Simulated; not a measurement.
**Ta(110) / 6.0 Å vacuum / Mo(110): current against voltage**

Aim: the current through Ta(110) / 6.0 Å vacuum / Mo(110) against voltage, with the density solved under bias.

Calculated with an electronic-structure code; plane-wave DFT, PBE, PAW files; density and current solved under bias between two reservoirs (Landauer), atoms on ideal sites.

## (1) Set-up

The cell holds 23 atoms: 11 Ta and 12 Mo. Cell: a = 2.860 Å, b = 2.860 Å, c = 65.579 Å, α = 90.0°, β = 90.0°, γ = 109.5°. It derives from Ta and Mo. Regions: left lead, 11 atoms (11 Ta); right lead, 12 atoms (12 Mo). Vacuum lies along c.

## (2) The bias sweep

The density is solved on a 7×7 mesh with one point along the slab's normal, since vacuum closes the cell; the transmission takes a finer 16×16 mesh, because tunnelling weighs small parts of the zone. The current is taken at 300 K, and the energy step of 0.036 eV resolves that Fermi function; the density is filled with the wider smearing of 0.1 eV, which the coarser mesh needs. The outer part of each lead acts as a reservoir. Both signs of the bias are run because the two electrodes differ.

input.yaml

```yaml
crystal:
  lattice:
    - [1.65128, -2.3352625713, 0.0]
    - [1.65128, 2.3352625713, 0.0]
    - [0.0, 0.0, 65.578890457]
  atoms:
    - { symbol: Ta, position: [0.0, 0.0, 0.1067416657] }
    - { symbol: Ta, position: [0.5, 0.5, 0.1423516395] }
    - { symbol: Ta, position: [0.0, 0.0, 0.1779616133] }
    - { symbol: Ta, position: [0.5, 0.5, 0.2135715871] }
    - { symbol: Ta, position: [0.0, 0.0, 0.2491815609] }
    - { symbol: Ta, position: [0.5, 0.5, 0.2847915347] }
    - { symbol: Ta, position: [0.0, 0.0, 0.3204015085] }
    - { symbol: Ta, position: [0.5, 0.5, 0.3560114823] }
    - { symbol: Ta, position: [0.0, 0.0, 0.3916214561] }
    - { symbol: Ta, position: [0.5, 0.5, 0.4272314299] }
    - { symbol: Ta, position: [0.0, 0.0, 0.4628414037] }
    - { symbol: Mo, position: [0.0, 0.0, 0.55433426] }
    - { symbol: Mo, position: [0.5, 0.5, 0.5851455395] }
    - { symbol: Mo, position: [0.0, 0.0, 0.615956819] }
    - { symbol: Mo, position: [0.5, 0.5, 0.6467680985] }
    - { symbol: Mo, position: [0.0, 0.0, 0.6775793779] }
    - { symbol: Mo, position: [0.5, 0.5, 0.7083906574] }
    - { symbol: Mo, position: [0.0, 0.0, 0.7392019369] }
    - { symbol: Mo, position: [0.5, 0.5, 0.7700132164] }
    - { symbol: Mo, position: [0.0, 0.0, 0.8008244959] }
    - { symbol: Mo, position: [0.5, 0.5, 0.8316357754] }
    - { symbol: Mo, position: [0.0, 0.0, 0.8624470548] }
    - { symbol: Mo, position: [0.5, 0.5, 0.8932583343] }
kpoints:
  mp_grid: { grid: [7, 7, 1] }
hamiltonian:
  xc: pbe
scf:
  occupations: { method: fermi_dirac, width: 0.1 }
  max_iter: 80
output:
  current_voltage:
    leads: [[4, 6], [16, 18]]
    bias: [0.3, -0.3, 0.6, -0.6]
    kmesh: [16, 16]
    de: 0.036
    electrode_ends: [10, 11]
  write_potential: true
  write_density: true
  volumetric_format: npy
  elf: true
```

On the command line:

```sh
dft run input.yaml --threads 4 --pin off --max-ram 15360MiB --backend cpu --events-out ev --progress --plain --runs-dir out
```

Numbers of over 12 decimals in the logs are rounded to 6 here.

Log:

```text
Engine: dft, aarch64-unknown-linux-gnu
Pseudopotentials: kind: paw
Pseudopotential: Ta, paw, valence charge 13, recommended cutoff 420 eV (normal), Ta.paw
Pseudopotential: Mo, paw, valence charge 14, recommended cutoff 420 eV (normal), Mo.paw
Functional definition: PBE
  parameter kappa = 0.804
  parameter beta = 0.066725
  exchange = pbe_x(kappa = kappa, mu = beta*pi^2/3)
  correlation = pbe_c(beta = beta)
Crystal: 23 atoms, lattice volume = 505.767 Å³
Basis set: ecut = 420 eV, 9933 PW (Γ)
Bands: 187, of which v1, the nominal top of the filled ones, is band 156 counted from 1 (155 counted from 0)
Symmetry: 4 space group operations
Space group: Cmm2 (ITA 35), of the structure as read, at distance tolerance 8.0e-5 Å
k-points: 16 of 49
Non-local potential: Ta, projectors of the file, l = 0: 3, l = 1: 2, l = 2: 2, l = 3: 1
Non-local potential: Mo, projectors of the file, l = 0: 3, l = 1: 2, l = 2: 2, l = 3: 1
PAW form: soft (Blöchl's): semilocal exchange-correlation on the pseudo side does not see the compensation charge
PAW one-centre angular grid: Ta, 590 points (default); XC on 64 Gauss nodes
PAW one-centre angular grid: Mo, 590 points (default); XC on 64 Gauss nodes
Initial density: superposition of atomic densities (neutral atoms: chi_scale 0, normalization atom), corrected by the library's trained network
Initial wavefunctions: pseudopotential atomic-orbital guess
Functional: x = pbe(κ = 0.804, μ = 0.219515), c = pbe(β = 0.066725)
SCF iter   1: F=—  HF=-168721.965772 eV  |F-HF|=—  |Δ(HF+E_count)|=         —  Δρ=1.81e-2  dr2=8.49e2  ethr=1.77e-3  ⟨swp⟩=7.8  Hψ=12909  notcnv=0
preconditioner: auto → LDOS  [metal: Δε(μ)=0.010 eV  Ē_g=4.065 eV  σ=0.100 eV  W_gap=0.03  n_scr=128 (ndim 8)  ℏωp=18.6 eV  f_vac=0.198  D(μ)=21.24/eV (n_scr^D=206)  β→1.0]
SCF iter   2: F=—  HF=-168720.881840 eV  |F-HF|=—  |Δ(HF+E_count)|=    1.08e0  Δρ=3.08e-3  dr2=2.64e0  ethr=1.77e-3  ⟨swp⟩=1.9  Hψ=3513  notcnv=0  defer=3
SCF iter   3: F=—  HF=-168720.875353 eV  |F-HF|=—  |Δ(HF+E_count)|=   6.49e-3  Δρ=1.07e-3  dr2=6.45e-2  ethr=8.50e-4  ⟨swp⟩=1.3  Hψ=3016  notcnv=0  defer=5
SCF iter   4: F=—  HF=-168720.871572 eV  |F-HF|=—  |Δ(HF+E_count)|=   3.78e-3  Δρ=1.47e-4  dr2=2.30e-3  ethr=2.07e-5  ⟨swp⟩=2.1  Hψ=3809  notcnv=0  defer=5
SCF iter   5: F=—  HF=-168720.871585 eV  |F-HF|=—  |Δ(HF+E_count)|=   1.30e-5  Δρ=6.67e-5  dr2=1.48e-4  ethr=7.41e-7  ⟨swp⟩=2.5  Hψ=3970  notcnv=0  defer=5
SCF iter   6: F=—  HF=-168720.871585 eV  |F-HF|=—  |Δ(HF+E_count)|=   5.88e-7  Δρ=2.30e-5  dr2=2.80e-5  ethr=4.76e-8  ⟨swp⟩=2.2  Hψ=4148  notcnv=0  defer=5
SCF iter   7: F=—  HF=-168720.870981 eV  |F-HF|=—  |Δ(HF+E_count)|=   6.04e-4  Δρ=7.49e-6  dr2=7.64e-7  ethr=9.01e-9  ⟨swp⟩=2.1  Hψ=4060  notcnv=0  defer=5
SCF iter   8: F=—  HF=-168720.870982 eV  |F-HF|=—  |Δ(HF+E_count)|=   6.86e-8  Δρ=2.24e-6  dr2=1.32e-7  ethr=3.22e-11  ⟨swp⟩=11.3  Hψ=10690  notcnv=0
SCF iter   9: F=-168720.870982 eV  HF=-168720.870982 eV  |F-HF|=5.70e-9  |Δ(HF+E_count)|=   7.42e-9  Δρ=8.81e-7  dr2=1.18e-8  ethr=3.22e-11  ⟨swp⟩=2.4  Hψ=5342  notcnv=0
SCF 1 converged in 9 iterations: F = -168720.870982 eV  dr2 = 1.18e-8
  greatest PAW one-centre occupation: 0.999 electrons in one spin orbital (limit 2), on the Ta atom at site 7 (counted from 0), in its partial waves of l = 0
bias +0 V, iteration  1: dr2 3.70e-1 eV, mean Fermi level 14.1267 eV
bias +0 V, iteration  2: dr2 1.09e-3 eV, mean Fermi level 14.1275 eV
bias +0 V, iteration  3: dr2 1.08e-4 eV, mean Fermi level 14.1278 eV
bias +0 V, iteration  4: dr2 2.21e-5 eV, mean Fermi level 14.1280 eV
bias +0 V, iteration  5: dr2 5.01e-6 eV, mean Fermi level 14.1282 eV
bias +0 V, iteration  6: dr2 1.23e-6 eV, mean Fermi level 14.1282 eV
bias +0 V, iteration  7: dr2 1.14e-7 eV, mean Fermi level 14.1282 eV
bias +0 V, iteration  8: dr2 4.13e-9 eV, mean Fermi level 14.1283 eV
bias +0.3 V, iteration  1: dr2 1.95e2 eV, mean Fermi level 14.1103 eV
bias +0.3 V, iteration  2: dr2 2.10e1 eV, mean Fermi level 14.1200 eV
bias +0.3 V, iteration  3: dr2 3.35e-3 eV, mean Fermi level 14.1261 eV
bias +0.3 V, iteration  4: dr2 1.20e-3 eV, mean Fermi level 14.1260 eV
bias +0.3 V, iteration  5: dr2 4.93e-5 eV, mean Fermi level 14.1261 eV
bias +0.3 V, iteration  6: dr2 7.47e-6 eV, mean Fermi level 14.1261 eV
bias +0.3 V, iteration  7: dr2 1.86e-6 eV, mean Fermi level 14.1261 eV
bias +0.3 V, iteration  8: dr2 7.27e-8 eV, mean Fermi level 14.1261 eV
bias -0.3 V, iteration  1: dr2 1.44e-2 eV, mean Fermi level 14.1312 eV
bias -0.3 V, iteration  2: dr2 8.84e-4 eV, mean Fermi level 14.1313 eV
bias -0.3 V, iteration  3: dr2 2.75e-5 eV, mean Fermi level 14.1315 eV
bias -0.3 V, iteration  4: dr2 1.49e-6 eV, mean Fermi level 14.1315 eV
bias -0.3 V, iteration  5: dr2 9.79e-7 eV, mean Fermi level 14.1315 eV
bias -0.3 V, iteration  6: dr2 1.25e-7 eV, mean Fermi level 14.1315 eV
bias -0.3 V, iteration  7: dr2 2.11e-8 eV, mean Fermi level 14.1315 eV
bias +0.6 V, iteration  1: dr2 1.81e-1 eV, mean Fermi level 14.1240 eV
bias +0.6 V, iteration  2: dr2 7.66e-3 eV, mean Fermi level 14.1260 eV
bias +0.6 V, iteration  3: dr2 1.12e-3 eV, mean Fermi level 14.1263 eV
bias +0.6 V, iteration  4: dr2 2.50e-5 eV, mean Fermi level 14.1265 eV
bias +0.6 V, iteration  5: dr2 6.70e-6 eV, mean Fermi level 14.1265 eV
bias +0.6 V, iteration  6: dr2 3.09e-7 eV, mean Fermi level 14.1265 eV
bias +0.6 V, iteration  7: dr2 9.27e-8 eV, mean Fermi level 14.1265 eV
bias -0.6 V, iteration  1: dr2 3.05e-1 eV, mean Fermi level 14.1340 eV
bias -0.6 V, iteration  2: dr2 5.98e-3 eV, mean Fermi level 14.1348 eV
bias -0.6 V, iteration  3: dr2 6.07e-4 eV, mean Fermi level 14.1352 eV
bias -0.6 V, iteration  4: dr2 3.03e-5 eV, mean Fermi level 14.1353 eV
bias -0.6 V, iteration  5: dr2 4.09e-6 eV, mean Fermi level 14.1354 eV
bias -0.6 V, iteration  6: dr2 6.71e-7 eV, mean Fermi level 14.1354 eV
bias -0.6 V, iteration  7: dr2 4.66e-8 eV, mean Fermi level 14.1354 eV
transmission: 309 of 3066 steps passed
transmission: 614 of 3066 steps passed
[...]
transmission: 3139 of 3139 steps passed
WARN: The output density's exchange-correlation potential varies sharply where the density is thin. Do not read a vacuum level from v_tot or v_xc, or from such a field of the output density. On a cell that repeats whose density bears no net charge and no dipole along the vacuum's axis use v_es (v_loc + v_h of the components); under efield.dipole_correction with no amplitude use v_es + v_field, which holds any externa [...]
SCF converged after 9 iterations
Free energy (F): -168720.870982 eV
Harris-Foulkes:  -168720.870982 eV  (|F-HF|=5.70e-9)
Internal energy: -168720.115574 eV  (E = F + TS)
E sigma→0 (E₀):  -168720.493278 eV
Entropy (-TS):   -0.755408 eV (-32.844 meV/atom)
Fermi energy:    14.123612 eV
--- Per-component energies (eV) ---
  E_band       = -3607.891630
  E_kinetic    = 9311.719027
  E_local      = -376517.571656  (includes V_loc(G=0)·N_el)
  E_nonlocal   = 1881.467746
  E_hartree    = 184836.512628
  E_xc         = -4599.246976
  E_vxc        = -4984.989395  (∫ρ·V_xc dr)
  E_paw        = -130779.258032  (= ΣΔE_a)
  E_vpaw       = -2971.555325  (= ΣTr[D̂ρ^β])
  E_aug_tail   = 0.002140  (compensation charges beyond the density's cutoff)
  E_ewald      = 147146.259548
  E_smearing   = -0.755408  (= −TS)
  E_closure    = -0.000000  (closes the sum)
  Σ components = -168720.870982   (vs F -168720.870982, Δ=0.00e0)
--- Band table (eV; the first three rows and the last of 16) ---
  k-point 0: bands = [... 152 lower, 14.2529, 14.3152, 14.3718, 14.4266, 14.4397, 14.6555, 14.6750, 14.7271, ... 27 higher]
  k-point 1: bands = [... 152 lower, 13.9785, 14.0743, 14.1198, 14.1539, 14.1671, 14.2550, 14.3469, 14.3742, ... 27 higher]
  k-point 2: bands = [... 152 lower, 13.6390, 13.6843, 13.7335, 13.7659, 13.7988, 13.8577, 13.8929, 13.9637, ... 27 higher]
  k-point 15: bands = [... 152 lower, 15.1863, 15.2470, 15.3151, 15.3717, 15.4291, 15.5615, 15.5992, 15.7105, ... 27 higher]
--- Current–voltage curve ---
  leads      : [4, 6] from 7.00 to 30.35 and [16, 18] from 36.35 to 58.58 Å, reservoirs outside 21.86 and 44.43
  electrodes : end at 30.35 and 36.35 Å
  density    : 285 bands, filled at a thermal energy of 1.000e-1 eV; current at 300 K
  bias (V)   current (A)   every other point   every other energy   edges, levels   drop (V)   electrons moved   misfit (meV)   iterations
        +0      0.0000e0            0.0000e0             0.0000e0        0.0000e0     +0.000            0.00e0           53.7   8
      +0.3     2.2017e-6           2.2001e-6            2.2103e-6       2.2951e-8     +0.279           3.02e-3           56.7   8
      -0.3    -1.6255e-6          -2.0603e-6           -1.6302e-6       4.2046e-9     -0.282          -3.75e-3           51.0   7
      +0.6     3.7542e-6           3.9547e-6            3.7425e-6       5.0622e-8     +0.562           5.15e-3           61.9   7
      -0.6    -2.5720e-6          -2.8666e-6           -2.5768e-6       1.2540e-7     -0.575          -7.67e-3           46.7   7
  At 0 V the conductance is 7.2231e-6 S, 9.3657e13 S/m².
```

Run time: 57 min. Hardware: 4 threads of Arm Neoverse N1, shared host; peak memory 4.5 GiB.

The column dr2 measures how far the density is from self-consistency, as an energy; F and HF (Harris–Foulkes) agree once it is small.

This step gave:

```yaml
free_energy: -168720.8710 eV
energy_at_zero_smearing: -168720.4933 eV
fermi_energy: 14.12 eV
conductance_at_0_v: 9.37e13 S/m²
conductance_at_0_v_per_cell: 0.09322 G₀
current_at_0p3_v: 2.20e-6 A
voltage_drop_at_0p3_v: 0.2793 V
current_at_minus_0p3_v: -1.63e-6 A
voltage_drop_at_minus_0p3_v: -0.2820 V
current_at_0p6_v: 3.75e-6 A
voltage_drop_at_0p6_v: 0.5619 V
current_at_minus_0p6_v: -2.57e-6 A
voltage_drop_at_minus_0p6_v: -0.5751 V
cell_area: 7.712 Å²
i_v_at_the_lowest_positive_bias_per_cell: 0.09472 G₀
```

Cell area 7.712 Å². Table of current through one cell, I by bias:

```
bias (V)  current through one cell, I (μA)
  -0.600                             -2.57
  -0.300                             -1.63
   0.000                                 0
   0.300                              2.20
   0.600                              3.75
```

Curves for up to five of the biases; the window between the two Fermi levels is ±V/2. The transmission per spin, zone mean by energy, zero at the mean Fermi level; read off at these points:

```csv
energy (eV),0 V,0.3 V,-0.3 V,0.6 V,-0.6 V
-0.576,-,-,-,0.0303,0.0388
-0.504,-,-,-,0.0422,0.0475
-0.396,-,0.0369,0.0602,0.0421,0.0471
-0.324,-,0.0503,0.0567,0.0456,0.0687
-0.252,0.0728,0.0618,0.0658,0.0596,0.0644
-0.180,0.0859,0.0648,0.0707,0.0703,0.0594
-0.108,0.0955,0.105,0.0719,0.0763,0.0528
-0.072,0.0885,0.104,0.0750,0.0784,0.0529
0.000,0.0951,0.0916,0.0734,0.112,0.0500
0.036,0.0995,0.0953,0.0739,0.106,0.0497
0.072,0.0950,0.0969,0.0724,0.0909,0.0511
0.180,0.0762,0.0930,0.0599,0.0902,0.0598
0.252,0.0547,0.0775,0.0603,0.0870,0.0559
0.324,-,0.0688,0.0592,0.0802,0.0383
0.396,-,0.0616,0.0551,0.0703,0.0332
0.504,-,-,-,0.0553,0.0248
0.576,-,-,-,0.0495,0.0180
```

Table of open channels of the leads at 0 V, zone mean by energy, zero at the Fermi level:

| energy (eV) | channels left | channels right |
| --- | --- | --- |
| -0.288 | 2.02 | 1.21 |
| -0.252 | 2.14 | 1.21 |
| -0.216 | 2.04 | 1.23 |
| -0.180 | 1.97 | 1.14 |
| -0.144 | 2.00 | 1.21 |
| -0.108 | 2.00 | 1.22 |
| -0.072 | 1.92 | 1.27 |
| -0.036 | 1.86 | 1.27 |
| 0.000 | 1.71 | 1.33 |
| 0.036 | 1.67 | 1.42 |
| 0.072 | 1.63 | 1.46 |
| 0.108 | 1.62 | 1.5 |
| 0.144 | 1.52 | 1.49 |
| 0.180 | 1.52 | 1.55 |
| 0.216 | 1.44 | 1.70 |
| 0.252 | 1.38 | 1.77 |
| 0.288 | 1.40 | 1.79 |

The Hartree potential energy less that at 0 V, planar mean by z:

```csv
z (Å),0.3 V (eV),-0.3 V (eV),0.6 V (eV),-0.6 V (eV)
0.0,0.00226,0.00193,0.00557,0.00349
2.5,0.0781,-0.0744,0.158,-0.149
5.0,0.144,-0.142,0.291,-0.285
7.5,0.148,-0.147,0.298,-0.293
10.0,0.148,-0.147,0.299,-0.293
12.5,0.148,-0.146,0.298,-0.292
15.0,0.145,-0.144,0.293,-0.289
17.5,0.141,-0.141,0.286,-0.284
20.0,0.136,-0.138,0.275,-0.280
22.5,0.133,-0.134,0.270,-0.274
25.0,0.137,-0.138,0.273,-0.278
27.5,0.137,-0.136,0.276,-0.278
30.0,0.134,-0.136,0.261,-0.266
32.5,0.0428,-0.0777,0.0435,-0.156
35.0,-0.124,0.123,-0.246,0.244
37.5,-0.138,0.137,-0.277,0.274
40.0,-0.141,0.142,-0.280,0.285
42.5,-0.146,0.147,-0.290,0.298
45.0,-0.142,0.145,-0.285,0.295
47.5,-0.143,0.146,-0.287,0.297
50.0,-0.148,0.150,-0.294,0.302
52.5,-0.151,0.152,-0.299,0.305
55.0,-0.151,0.153,-0.300,0.306
57.5,-0.152,0.153,-0.301,0.307
60.0,-0.153,0.154,-0.303,0.308
62.5,-0.0913,0.0955,-0.182,0.191
65.0,-0.0154,0.0196,-0.0298,0.0389
```

Electrostatic potential energy in the ca plane at fractional y = 0.000, with atoms of Ta and Mo within 0.2 Å of it. With pseudopotentials it is smooth inside the atoms' cores, unlike the true potential.

Ten even steps from '0' (-64 eV) to '9' (19 eV), each cell a mean:
```
20158999999851025899999999996200279999973002
54578999999875457899999999998533589999986335
87789999999987778999999999999877899999998778
98999999999999899999999999999999999999999999
88899999999998889999999999999988999999999888
66679999999986568999999999998755789999987557
32368999999863136899999999997411479999974113
10047999999851015899999999986200269999972001
```
Columns run along c (16.0 Å, from fractional 0.39 to 0.63 of the cell; values clipped at the 3rd and 97th percentile), rows up along a (2.9 Å). Atoms in or near the plane, at fractional coordinates: Ta at (0.39, 0.00), Ta at (0.46, 0.00), Mo at (0.55, 0.00), Mo at (0.62, 0.00).

Valence density in the ca plane at fractional y = 0.000, with atoms of Ta and Mo within 0.2 Å of it. It is the smooth field of the valence electrons, not physical close to the nuclei.

Ten even steps from '0' (0.0 e/Å³) to '9' (6.4 e/Å³), each cell a mean:
```
66630000000036662000000000001599510000015996
34310000000013431000000000000244200000002442
01000000000000100000000000000011000000000110
00000000000000000000000000000000000000000000
00000000000000000000000000000000000000000000
12200000000002210000000000000122100000001221
56520000000025651000000000000477410000003774
65640000000036563000000000001699610000016997
```
Columns run along c (16.0 Å, from fractional 0.39 to 0.63 of the cell), rows up along a (2.9 Å). Atoms in or near the plane, at fractional coordinates: Ta at (0.39, 0.00), Ta at (0.46, 0.00), Mo at (0.55, 0.00), Mo at (0.62, 0.00).

ELF in the ca plane at fractional y = 0.000, with atoms of Ta and Mo within 0.2 Å of it. It is the smooth field of the valence electrons, not physical close to the nuclei.

Ten even steps from '0' (0.01) to '9' (0.72), each cell a mean:
```
85783565566378488211000000015988944555449889
89843554456348984111100000113799635434435996
34335654456534542333100001223344345434543443
43457754446654444554200002355543455434664334
33346754456643433443200001344443355434553333
57633654456436763222100001112577435434534674
98973564466369897211100000014999834544437998
71583465576386169311000000016966944555449769
```
Columns run along c (16.0 Å, from fractional 0.39 to 0.63 of the cell), rows up along a (2.9 Å). Atoms in or near the plane, at fractional coordinates: Ta at (0.39, 0.00), Ta at (0.46, 0.00), Mo at (0.55, 0.00), Mo at (0.62, 0.00).

The biased cycles converged, and the potential of a lead differs from one period to the next by at most 62 meV, more than the few hundredths of an eV wanted.

By hand: at 0.6 V the transmission averages 0.0807 per spin between −V/2 and V/2, so I ≈ G0 T V = 7.748×10⁻⁵ S × 0.0807 × 0.6 V = 3.8e-6 A, against 3.8e-6 A from the program's sum.

## (3) Slope of the curve

This step: plane-wave DFT, PBE, PAW files; density and current solved under bias between two reservoirs (Landauer), differences of the sweep.

The dI/dV by differences by bias:

```csv
bias (V),dI/dV by differences (G0 a cell)
-0.450,0.0407
-0.150,0.0699
0.150,0.0947
0.450,0.0668
```

Rectification, by row:

```csv
|V| (V),I(+V) / |I(-V)|
0.3,1.354
0.6,1.46
```

## (4) Summary of results

```
conductance at 0 V        : 9.4e13 S/m²
current density at -0.6 V : -3.33e13 A/m²
current density at -0.3 V : -2.11e13 A/m²
current density at 0.3 V  : 2.85e13 A/m²
current density at 0.6 V  : 4.87e13 A/m²
voltage drop at 0.6 V     : 0.562 V
```

The junction passes 4.9e13 A/m² at 0.6 V and has a conductance of 9.4e13 S/m² at 0 V. With 0.093 G0 per surface cell the junction lies between tunnelling and contact. 93.7 % of the bias falls between the cuts in the two leads at 0.6 V, the rest at the reservoirs. From 0.3 to 0.6 V in size, I/V changes by a factor of 0.85 on the positive branch (near linear) and 0.79 on the negative one (sublinear). At ±0.6 V the current is 1.5 times larger when the lower lead has the higher Fermi level, and the half mesh gives the same sense (1.4). The leads' potential fails to repeat by up to 62 meV, more than the few hundredths of an eV wanted. On every other k-point the current differs by up to 27 % (at -0.3 V), so the mesh isn't converged. Spin-orbit coupling is left out, which matters for Ta. Mo(110) is stretched by 4.9 % in plane to fit Ta(110), at its own atomic volume.

[Logs are printed without paths, hosts, clocks, repeated set-up lines and the standing remarks that a program may print on its own settings, such as how far it seeks lower states.]

[Hosts, paths, dates, database ids (printed as entryN), source tags and the programs' standing remarks are cut or masked in the printed files.]
